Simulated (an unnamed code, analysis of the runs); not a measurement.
# Scatterers in a linear In chain, part 4 of 5

Wanted: T(E), conductance and thermopower of the chain with each of a few defects.

unnamed code; DFT PBEsol, plane waves, PAW; relaxation of a chain's period (the session's first sound run).

So far, conductance of the junction (G₀): step 5 (the open system) 1.60; step 7 (transmission) 2.27.

### 8. Conductance and thermopower from T(E)

This step: Landauer integrals over the computed T(E), interpolated linearly between its energies (analysis of the runs above).

This step gave:

| Item | Value |
| --- | --- |
| conductance at 300 K, interpolated from T(E) | 2.267 G₀ |
| thermopower at 300 K | -2.463 μV/K |
| Lorenz number over L0 | 0.9680 |

T(E) held rigid; rough near sharp steps of T(E). The conductance at 300 K by shift of the leads' level:

shift of the leads' level (eV), conductance at 300 K (G₀) and a bar:
```
    -1.65       0.42 ####
    -1.55       0.12 #
    -1.45       0.01 
    -1.40       0.05 
    -1.30       0.46 #####
    -1.20       0.64 #######
    -1.10       0.63 #######
    -1.05       0.62 #######
    -0.95       0.60 ######
    -0.85       0.58 ######
    -0.75       0.56 ######
    -0.65       0.53 ######
    -0.60       0.52 ######
    -0.50       0.49 #####
    -0.40       0.46 #####
    -0.30       0.45 #####
    -0.20       1.00 ###########
    -0.15       1.65 ##################
    -0.05       2.21 ########################
     0.05       2.28 #########################
     0.15       2.29 #########################
     0.20       2.30 #########################
     0.30       2.35 ##########################
     0.40       2.41 ##########################
     0.50       2.49 ###########################
     0.60       2.56 ############################
     0.65       2.59 ############################
     0.75       2.65 #############################
     0.85       2.70 #############################
     0.95       2.73 ##############################
     1.05       2.75 ##############################
     1.10       2.76 ##############################
     1.20       2.75 ##############################
     1.30       2.73 ##############################
     1.40       2.69 #############################
     1.45       2.67 #############################
     1.55       2.60 ############################
     1.65       2.52 ###########################
```

T(E) held rigid; rough near sharp steps of T(E). Table of thermopower at 300 K by shift of the leads' level:

| shift of the leads' level (eV) | thermopower at 300 K (μV/K) |
| --- | --- |
| -1.6 | 75.8 |
| -1.4 | -274 |
| -1.2 | -3.38 |
| -1.0 | 2.48 |
| -0.8 | 2.83 |
| -0.6 | 3.79 |
| -0.4 | 4.48 |
| -0.2 | -83.2 |
| 0.0 | -2.46 |
| 0.2 | -0.959 |
| 0.4 | -2.15 |
| 0.6 | -1.95 |
| 0.8 | -1.30 |
| 1.0 | -0.546 |
| 1.2 | 0.329 |
| 1.4 | 1.33 |
| 1.6 | 2.40 |

The two levels move by half the bias each and T(E) is held rigid. Current from the zero-bias T(E) against bias:

| bias (V) | current from the zero-bias T(E) (μA) |
| --- | --- |
| 0.000 | 0 |
| 0.100 | 17.5 |
| 0.200 | 34.7 |
| 0.300 | 50.8 |
| 0.400 | 64.8 |
| 0.500 | 76.7 |
| 0.600 | 87.6 |
| 0.700 | 98.5 |
| 0.800 | 110 |
| 0.900 | 121 |
| 1.000 | 132 |
| 1.100 | 144 |
| 1.200 | 156 |
| 1.300 | 168 |
| 1.400 | 180 |
| 1.500 | 192 |
| 1.600 | 205 |
| 1.700 | 217 |
| 1.800 | 230 |
| 1.900 | 243 |
| 2.000 | 256 |

The thermopower is -2.46 μV/K. The Lorenz ratio is 0.97, where the Wiedemann-Franz law gives 1. Moving the level by up to 0.1 eV either way gives -20 to -0.30 μV/K.

### 9. Relaxation of the scattering region

This step: DFT PBEsol, plane waves, PAW; relaxation of a junction in a chain, ends held (unnamed code).

System of this step: linear In chain, one In replaced by B. The cell holds 12 atoms: 11 In and 1 B. Its edges and angles: a = 7.500 Å, b = 7.500 Å, c = 32.980 Å, α = 90.0°, β = 90.0°, γ = 90.0°. Regions: held atoms, 7 atoms (7 In); free atoms, 5 atoms (4 In and 1 B). Vacuum lies along a and b. The structure's axis is c.

5 atoms at the defect are free to relax, while 7 stay where the perfect chain has them, so that the ends still repeat as a lead.

The input, input.yaml:

```yaml
crystal:
  lattice:
    - [7.5, 0.0, 0.0]
    - [0.0, 7.5, 0.0]
    - [0.0, 0.0, 32.980056121]
  atoms:
    - { symbol: In, position: [0.5, 0.5, 0.0] }
    - { symbol: In, position: [0.5, 0.5, 0.085971291] }
    - { symbol: In, position: [0.5, 0.5, 0.171942582] }
    - { symbol: In, position: [0.5, 0.5, 0.257913874] }
    - { symbol: In, position: [0.5, 0.5, 0.343885165] }
    - { symbol: In, position: [0.5, 0.5, 0.429856456] }
    - { symbol: B, position: [0.5, 0.5, 0.5] }
    - { symbol: In, position: [0.5, 0.5, 0.570143544] }
    - { symbol: In, position: [0.5, 0.5, 0.656114835] }
    - { symbol: In, position: [0.5, 0.5, 0.742086126] }
    - { symbol: In, position: [0.5, 0.5, 0.828057418] }
    - { symbol: In, position: [0.5, 0.5, 0.914028709] }
kpoints:
  mp_grid: { grid: [1, 1, 2] }
scf:
  occupations: { method: fermi_dirac, width: 0.05 }
hamiltonian:
  xc: pbesol
relax:
  constraints: [{ sites: [0, 1, 2, 3, 9, 10, 11] }]
  f_tol: 0.03
  max_steps: 40
```

Run with:

```sh
$ dft run input.yaml --threads 4 --pin off --max-ram 8192MiB --backend cpu --events-out ev --progress --plain --runs-dir out
```

Numbers of over 12 decimals in the logs are rounded to 6 here.

What it wrote:

```text
[...]
Crystal: 12 atoms, lattice volume = 1855.128 Å³
Basis set: ecut = 420 eV, 36351 PW (Γ), exchange–correlation on 108×108×450 points (8 copies of the dense FFT grid, shifted against one another)
Bands: 88, of which v1, the nominal top of the filled ones, is band 73 counted from 1 (72 counted from 0)
Symmetry: 16 space group operations
[...]
k-points: 2
[...]
SCF iter   1: F=—  HF=-60912.277720 eV  |F-HF|=—  |Δ(HF+E_count)|=         —  Δρ=5.01e-3  dr2=5.23e0  ethr=1.77e-3  ⟨swp⟩=5.5  Hψ=600  notcnv=0
[...]
SCF iter   9: F=-60912.086900 eV  HF=-60912.086909 eV  |F-HF|=9.67e-6  |Δ(HF+E_count)|=   1.62e-6  Δρ=9.88e-6  dr2=1.06e-5  ethr=1.54e-8  ⟨swp⟩=4.5  Hψ=523  notcnv=0
SCF 1 converged in 9 iterations: F = -60912.086900 eV  dr2 = 1.06e-5
[...]
relax step   1: F+E_penalty+E_count = -60912.08689969 eV  Δ(F+E_penalty+E_count) = +0.000e0 eV  max|allowed force component| = 1.116e0 eV/Å  Δτ_max = 0.0000 Å  (9 SCF iters, dr2 threshold 2.25e-5 eV, accepted)
[...]
SCF iter   1: F=—  HF=-60912.753179 eV  |F-HF|=—  |Δ(HF+E_count)|=         —  Δρ=6.98e-3  dr2=7.11e0  ethr=3.10e-3  ⟨swp⟩=5.0  Hψ=442  notcnv=0
[...]
SCF iter   9: F=-60912.344739 eV  HF=-60912.344770 eV  |F-HF|=3.13e-5  |Δ(HF+E_count)|=   7.85e-6  Δρ=1.14e-5  dr2=3.41e-5  ethr=5.33e-8  ⟨swp⟩=3.5  Hψ=547  notcnv=0
SCF 2 converged in 9 iterations: F = -60912.344739 eV  dr2 = 3.41e-5
[...]
relax step   2: F+E_penalty+E_count = -60912.34473877 eV  Δ(F+E_penalty+E_count) = -2.578e-1 eV  max|allowed force component| = 2.652e-1 eV/Å  Δτ_max = 0.1697 Å  (9 SCF iters, dr2 threshold 7.78e-5 eV, accepted)
[...]
SCF iter   8: F=-60912.362354 eV  HF=-60912.362356 eV  |F-HF|=2.55e-6  |Δ(HF+E_count)|=   4.10e-7  Δρ=6.61e-6  dr2=3.31e-6  ethr=3.01e-9  ⟨swp⟩=5.0  Hψ=529  notcnv=0
SCF 3 converged in 8 iterations: F = -60912.362354 eV  dr2 = 3.31e-6
relax step   3: F+E_penalty+E_count = -60912.36235366 eV  Δ(F+E_penalty+E_count) = -1.761e-2 eV  max|allowed force component| = 1.367e-2 eV/Å  Δτ_max = 0.0715 Å  (8 SCF iters, dr2 threshold 4.40e-6 eV, accepted)
[...]
SCF iter   4: F=-60912.362356 eV  HF=-60912.362356 eV  |F-HF|=4.25e-8  |Δ(HF+E_count)|=   5.81e-8  Δρ=7.87e-7  dr2=4.27e-8  ethr=6.85e-11  ⟨swp⟩=3.5  Hψ=582  notcnv=0
SCF 4 converged in 4 iterations: F = -60912.362356 eV  dr2 = 4.27e-8
relax step   4: F+E_penalty+E_count = -60912.36235582 eV  Δ(F+E_penalty+E_count) = -2.151e-6 eV  max|allowed force component| = 1.276e-2 eV/Å  Δτ_max = 0.0000 Å  (4 SCF iters, accepted)
SCF converged after 4 iterations
Free energy (F): -60912.362356 eV
[...]
Internal energy: -60912.165041 eV  (E = F + TS)
E sigma→0 (E₀):  -60912.263699 eV
Entropy (-TS):   -0.197314 eV (-16.443 meV/atom)
Fermi energy:    -1.376104 eV
[...]
--- Forces (eV/Å), atoms counted from 1 ---
  atom   1  In     0.00000000    -0.00000000     0.00000000
  atom   2  In    -0.00000000    -0.00000000    -0.00192527
  atom   3  In    -0.00000000     0.00000000    -0.16552738
  atom   4  In     0.00000000     0.00000000     0.36016149
  atom   5  In     0.00000000     0.00000000    -0.00929537
  atom   6  In    -0.00000000    -0.00000000     0.01276299
  atom   7  B      0.00000000     0.00000000     0.00000000
  atom   8  In    -0.00000000    -0.00000000    -0.01276299
  atom   9  In     0.00000000    -0.00000000     0.00929537
  atom  10  In     0.00000000     0.00000000    -0.36016149
  atom  11  In    -0.00000000     0.00000000     0.16552738
  atom  12  In    -0.00000000     0.00000000     0.00192527
  max |Σ_I F_I| component: 6.20e-17 eV/Å
--- Relaxed structure (4 steps of the walk, 4 accepted, 0 SCFs on fresh bases) ---
  F+E_penalty+E_count = -60912.36235582 eV   max|allowed force component| = 1.276e-2 eV/Å
  atoms:
    - { symbol: In, position: [0.5, 0.5, 0.0] }
    - { symbol: In, position: [0.5, 0.5, 0.085971291] }
    - { symbol: In, position: [0.5, 0.5, 0.171942582] }
    - { symbol: In, position: [0.5, 0.5, 0.257913874] }
    - { symbol: In, position: [0.5, 0.5, 0.349461] }
    - { symbol: In, position: [0.5, 0.5, 0.435496] }
    - { symbol: B, position: [0.5, 0.5, 0.5] }
    - { symbol: In, position: [0.5, 0.5, 0.564504] }
    - { symbol: In, position: [0.5, 0.5, 0.650539] }
    - { symbol: In, position: [0.5, 0.5, 0.742086126] }
    - { symbol: In, position: [0.5, 0.5, 0.828057418] }
    - { symbol: In, position: [0.5, 0.5, 0.914028709] }
```

The job ended after 22 s (4 threads of Intel Xeon Platinum 8259CL at 2.50GHz (Skylake/Cascade Lake), shared host; peak memory 2.2 GiB).

Relaxation path:

| step | energy less that of the first step (eV) | largest force component (eV/Å) |
| --- | --- | --- |
| 1 | 0.0000 | 1.1157 |
| 2 | -0.2578 | 0.2652 |
| 3 | -0.2755 | 0.0137 |
| 4 | -0.2755 | 0.0128 |

The run keeps the 16 symmetry operations that it works with, so distortions that break them were not tested.

The atoms that moved most (Å):

| atom | dx | dy | dz | length |
| --- | --- | --- | --- | --- |
| In6 | 0.000 | 0.000 | 0.186 | 0.186 |
| In8 | 0.000 | 0.000 | -0.186 | 0.186 |
| In9 | 0.000 | 0.000 | -0.184 | 0.184 |
| In5 | 0.000 | 0.000 | 0.184 | 0.184 |

This step gave:

- energy at zero smearing: -60912.2637 eV

The largest force component on a free atom ends at 0.013 eV/Å, under the limit of 0.03. B ends nearest to In at 2.13 Å and In at 2.13 Å.

### 10. Transmission

This step: DFT PBEsol, plane waves, PAW; transmission of a junction in a chain (unnamed code).

The transmission is computed for this geometry in the same way.

The input, input.yaml:

```yaml
crystal:
  lattice:
    - [7.5, 0.0, 0.0]
    - [0.0, 7.5, 0.0]
    - [0.0, 0.0, 32.980056121]
  atoms:
    - { symbol: In, position: [0.5, 0.5, 0.0] }
    - { symbol: In, position: [0.5, 0.5, 0.085971291] }
    - { symbol: In, position: [0.5, 0.5, 0.171942582] }
    - { symbol: In, position: [0.5, 0.5, 0.257913874] }
    - { symbol: In, position: [0.5, 0.5, 0.3494613688] }
    - { symbol: In, position: [0.5, 0.5, 0.4354962427] }
    - { symbol: B, position: [0.5, 0.5, 0.5] }
    - { symbol: In, position: [0.5, 0.5, 0.5645037573] }
    - { symbol: In, position: [0.5, 0.5, 0.6505386312] }
    - { symbol: In, position: [0.5, 0.5, 0.742086126] }
    - { symbol: In, position: [0.5, 0.5, 0.828057418] }
    - { symbol: In, position: [0.5, 0.5, 0.914028709] }
kpoints:
  mp_grid: { grid: [1, 1, 4] }
scf:
  occupations: { method: fermi_dirac, width: 0.05 }
hamiltonian:
  xc: pbesol
output:
  transmission:
    e_range: [-2, 2]
    de: 0.035
    kmesh: [1, 1]
    reduced_basis: true
    leads: [[11, 0]]
  dos: { projected: true, e_range: [-4, 3] }
  write_potential: true
  write_density: true
  volumetric_format: npy
```

What it wrote:

```text
[...]
Crystal: 12 atoms, lattice volume = 1855.128 Å³
Basis set: ecut = 420 eV, 36351 PW (Γ)
Bands: 88, of which v1, the nominal top of the filled ones, is band 73 counted from 1 (72 counted from 0)
Symmetry: 16 space group operations
[...]
k-points: 3 of 4
[...]
SCF iter   1: F=—  HF=-60912.659842 eV  |F-HF|=—  |Δ(HF+E_count)|=         —  Δρ=5.08e-3  dr2=5.43e0  ethr=1.77e-3  ⟨swp⟩=6.0  Hψ=922  notcnv=0
[...]
SCF iter  13: F=-60912.321419 eV  HF=-60912.321419 eV  |F-HF|=1.41e-8  |Δ(HF+E_count)|=   2.76e-8  Δρ=6.34e-7  dr2=2.53e-8  ethr=6.85e-11  ⟨swp⟩=7.0  Hψ=621  notcnv=0
SCF 1 converged in 13 iterations: F = -60912.321419 eV  dr2 = 2.53e-8
[...]
transmission: 42 of 252 steps passed
transmission: 84 of 252 steps passed
[...]
transmission: 252 of 252 steps passed
[...]
SCF converged after 13 iterations
Free energy (F): -60912.321419 eV
[...]
Internal energy: -60912.115975 eV  (E = F + TS)
E sigma→0 (E₀):  -60912.218697 eV
Entropy (-TS):   -0.205445 eV (-17.120 meV/atom)
Fermi energy:    -1.382866 eV
[...]
--- Band table (eV) ---
  k-point 0: bands = [... 69 lower, -1.6399, -1.4909, -1.4909, -1.4148, -1.4148, -1.0298, -1.0298, -0.9939, ... 11 higher]
  k-point 1: bands = [... 69 lower, -1.6349, -1.5225, -1.5225, -1.3644, -1.3644, -1.2747, -1.1176, -1.1176, ... 11 higher]
  k-point 2: bands = [... 69 lower, -1.6285, -1.5955, -1.5444, -1.5444, -1.3075, -1.3075, -1.1926, -1.1926, ... 11 higher]
--- Transmission ---
  basis      : 497 plane waves across, 42 finite elements along
  points     : 1, standing for a mesh of 1 x 1
[...]
filled         : 15.9 meV over the level at which it is neutral
    channels       : 3.000000e0 a spin
[...]
junction   : crystal 0 to crystal 0, 1.42 to 31.56 Å
    transmission   : 1.780433e0 a spin
[...]
conductance    : 2.4262e14 S/m² at 300 K (2.4246e14 on every other energy)
[...]
resistance     : 1.7010e-3 Ω µm² beyond half of each lead's own
```

The job ended after 37 s (4 threads; peak memory 2.9 GiB; 2.2 min of CPU time).

Numbers from this step:

| Quantity | Value |
| --- | --- |
| energy at zero smearing | -60912.2187 eV |
| transmission at the energy nearest the Fermi level, one spin | 1.780 |
| step of the lead's Hamiltonian | 24.5 meV |
| conductance of the junction | 1.761 G₀ |

The transmission, one spin by energy, zero at the Fermi level:

| energy (eV) | transmission, one spin |
| --- | --- |
| -2.000 | 0.600 |
| -1.790 | 0.591 |
| -1.615 | 0.397 |
| -1.405 | 0 |
| -1.335 | 0.994 |
| -1.195 | 0.912 |
| -0.985 | 0.864 |
| -0.810 | 0.834 |
| -0.600 | 0.794 |
| -0.390 | 0.747 |
| -0.215 | 0.703 |
| -0.005 | 1.78 |
| 0.205 | 1.70 |
| 0.415 | 1.91 |
| 0.590 | 2.16 |
| 0.765 | 2.25 |
| 0.800 | 2.25 |
| 1.010 | 2.15 |
| 1.185 | 1.97 |
| 1.395 | 1.75 |
| 1.605 | 1.60 |
| 1.815 | 1.54 |

Table of open channels of the lead, one spin by energy, zero at the Fermi level:

| energy (eV) | open channels of the lead, one spin |
| --- | --- |
| -2.00 | 1 |
| -1.90 | 1 |
| -1.79 | 1 |
| -1.69 | 1 |
| -1.58 | 1 |
| -1.48 | 0 |
| -1.37 | 0 |
| -1.23 | 1 |
| -1.12 | 1 |
| -1.02 | 1 |
| -0.92 | 1 |
| -0.81 | 1 |
| -0.70 | 1 |
| -0.60 | 1 |
| -0.49 | 1 |
| -0.39 | 1 |
| -0.28 | 1 |
| -0.18 | 3 |
| -0.07 | 3 |
| -0.01 | 3 |
| 0.07 | 3 |
| 0.17 | 3 |
| 0.28 | 3 |
| 0.38 | 3 |
| 0.48 | 3 |
| 0.59 | 3 |
| 0.69 | 3 |
| 0.80 | 3 |
| 0.91 | 3 |
| 1.01 | 3 |
| 1.11 | 3 |
| 1.22 | 3 |
| 1.36 | 3 |
| 1.47 | 3 |
| 1.57 | 3 |
| 1.68 | 3 |
| 1.78 | 3 |
| 1.89 | 3 |
| 1.99 | 3 |

Projected DOS an atom over height of the atomic layer and energy from the Fermi level. Layers: In In In In In In B In In In In In (hydrogen named only where alone); broadened by a Gaussian of 0.15 eV, since few k-points sample the long cell.

Values in states/eV, 22 rows by 12 columns, each cell a mean:
```
0.55 1.53 0.66 1.28 1.21 0.66 0.73 0.66 1.21 1.28 0.66 1.53
1.05 0.94 1.08 0.91 1.37 0.63 0.73 0.63 1.37 0.91 1.08 0.94
1.18 0.75 1.25 0.68 1.58 0.62 0.64 0.62 1.58 0.68 1.25 0.75
0.71 1.26 1.00 0.76 1.73 0.59 0.63 0.59 1.73 0.76 1.00 1.26
1.60 1.33 0.99 1.58 1.77 0.68 0.86 0.68 1.77 1.58 0.99 1.33
2.01 1.77 2.01 2.49 1.63 0.92 1.43 0.92 1.63 2.49 2.01 1.77
2.16 2.25 2.44 2.18 1.58 1.86 3.04 1.86 1.58 2.18 2.44 2.25
0.79 0.77 0.75 0.73 0.87 1.28 2.09 1.28 0.87 0.73 0.75 0.77
0.18 0.18 0.19 0.21 0.29 0.26 0.39 0.26 0.29 0.21 0.19 0.18
0.20 0.20 0.20 0.22 0.27 0.21 0.24 0.21 0.27 0.22 0.20 0.20
0.17 0.18 0.18 0.19 0.23 0.19 0.18 0.19 0.23 0.19 0.18 0.18
0.17 0.18 0.17 0.19 0.22 0.16 0.18 0.16 0.22 0.19 0.17 0.18
0.22 0.22 0.22 0.24 0.29 0.22 0.22 0.22 0.29 0.24 0.22 0.22
0.19 0.19 0.19 0.21 0.27 0.22 0.18 0.22 0.27 0.21 0.19 0.19
0.08 0.08 0.08 0.09 0.10 0.08 0.07 0.08 0.10 0.09 0.08 0.08
0.23 0.23 0.22 0.22 0.18 0.12 0.16 0.12 0.18 0.22 0.22 0.23
0.36 0.35 0.33 0.34 0.30 0.22 0.21 0.22 0.30 0.34 0.33 0.35
0.15 0.15 0.14 0.15 0.14 0.10 0.08 0.10 0.14 0.15 0.14 0.15
0.14 0.14 0.15 0.16 0.13 0.09 0.12 0.09 0.13 0.16 0.15 0.14
0.33 0.35 0.37 0.38 0.30 0.21 0.26 0.21 0.30 0.38 0.37 0.35
0.22 0.23 0.25 0.25 0.20 0.14 0.15 0.14 0.20 0.25 0.25 0.23
0.16 0.16 0.15 0.16 0.20 0.15 0.23 0.15 0.20 0.16 0.15 0.16
```
Columns: height of the atomic layer (Å) from 0 to 30.1 (not evenly spaced); rows upwards: energy from the Fermi level (eV) from -3.98 to 1.47.

The conductance is 1.76 G₀, with 3 channels a spin open in the lead. The lead's Hamiltonian steps by 24.5 meV, which the program lets pass, though it counts in the error estimate.

### 11. Conductance and thermopower from T(E)

This step: Landauer integrals over the computed T(E), interpolated linearly between its energies (analysis of the runs above).

This step gave:

```yaml
conductance_at_300_k_interpolated_from_t_e: 1.760 G₀
thermopower_at_300_k: -1.327 μV/K
lorenz_number_over_l0: 0.9619
```

T(E) held rigid; rough near sharp steps of T(E). Table of conductance at 300 K by shift of the leads' level:

| shift of the leads' level (eV) | conductance at 300 K (G₀) |
| --- | --- |
| -1.65 | 0.445 |
| -1.55 | 0.114 |
| -1.45 | 0.0274 |
| -1.40 | 0.142 |
| -1.30 | 0.843 |
| -1.20 | 0.913 |
| -1.10 | 0.887 |
| -1.05 | 0.877 |
| -0.95 | 0.858 |
| -0.85 | 0.841 |
| -0.75 | 0.823 |
| -0.65 | 0.804 |
| -0.60 | 0.794 |
| -0.50 | 0.772 |
| -0.40 | 0.749 |
| -0.30 | 0.736 |
| -0.20 | 1.00 |
| -0.15 | 1.34 |
| -0.05 | 1.72 |
| 0.05 | 1.75 |
| 0.15 | 1.72 |
| 0.20 | 1.71 |
| 0.30 | 1.77 |
| 0.40 | 1.89 |
| 0.50 | 2.04 |
| 0.60 | 2.16 |
| 0.65 | 2.20 |
| 0.75 | 2.25 |
| 0.85 | 2.24 |
| 0.95 | 2.19 |
| 1.05 | 2.11 |
| 1.10 | 2.06 |
| 1.20 | 1.95 |
| 1.30 | 1.85 |
| 1.40 | 1.75 |
| 1.45 | 1.70 |
| 1.55 | 1.63 |
| 1.65 | 1.58 |

T(E) held rigid; rough near sharp steps of T(E). Table of thermopower at 300 K by shift of the leads' level:

shift of the leads' level (eV), thermopower at 300 K (μV/K) and a bar from the least value:
```
    -1.65         38 ####################
    -1.55        171 ##############################
    -1.40       -236 
    -1.30        -33 ###############
    -1.20          1 #################
    -1.10          2 ##################
    -0.95          1 ##################
    -0.85          2 ##################
    -0.75          2 ##################
    -0.65          2 ##################
    -0.50          2 ##################
    -0.40          2 ##################
    -0.30         -4 #################
    -0.15        -33 ###############
    -0.05         -7 #################
     0.05          1 #################
     0.15          1 #################
     0.30         -4 #################
     0.40         -5 #################
     0.50         -5 #################
     0.65         -2 #################
     0.75         -1 #################
     0.85          1 #################
     0.95          2 ##################
     1.10          4 ##################
     1.20          4 ##################
     1.30          4 ##################
     1.40          4 ##################
     1.55          3 ##################
     1.65          2 ##################
```

The two levels move by half the bias each and T(E) is held rigid. The current from the zero-bias T(E) by bias:

| bias (V) | current from the zero-bias T(E) (μA) |
| --- | --- |
| 0.000 | 0 |
| 0.100 | 13.6 |
| 0.200 | 26.8 |
| 0.300 | 39.2 |
| 0.400 | 50.4 |
| 0.500 | 60.4 |
| 0.600 | 70.1 |
| 0.700 | 79.9 |
| 0.800 | 90.0 |
| 0.900 | 100 |
| 1.000 | 111 |
| 1.100 | 122 |
| 1.200 | 133 |
| 1.300 | 145 |
| 1.400 | 157 |
| 1.500 | 169 |
| 1.600 | 180 |
| 1.700 | 192 |
| 1.800 | 204 |
| 1.900 | 216 |
| 2.000 | 228 |

The thermopower is -1.33 μV/K. The Lorenz ratio is 0.96, where the Wiedemann-Franz law gives 1. Moving the level by up to 0.1 eV either way gives -17 to 1.6 μV/K.

[end of part 4 of 5]

[Logs are printed without paths, hosts, clocks, repeated set-up lines and the standing remarks that a program may print on its own settings, such as how far it seeks lower states.]

[Hosts, paths, dates, database ids (printed as entryN), source tags and the programs' standing remarks are cut or masked in the printed files.]
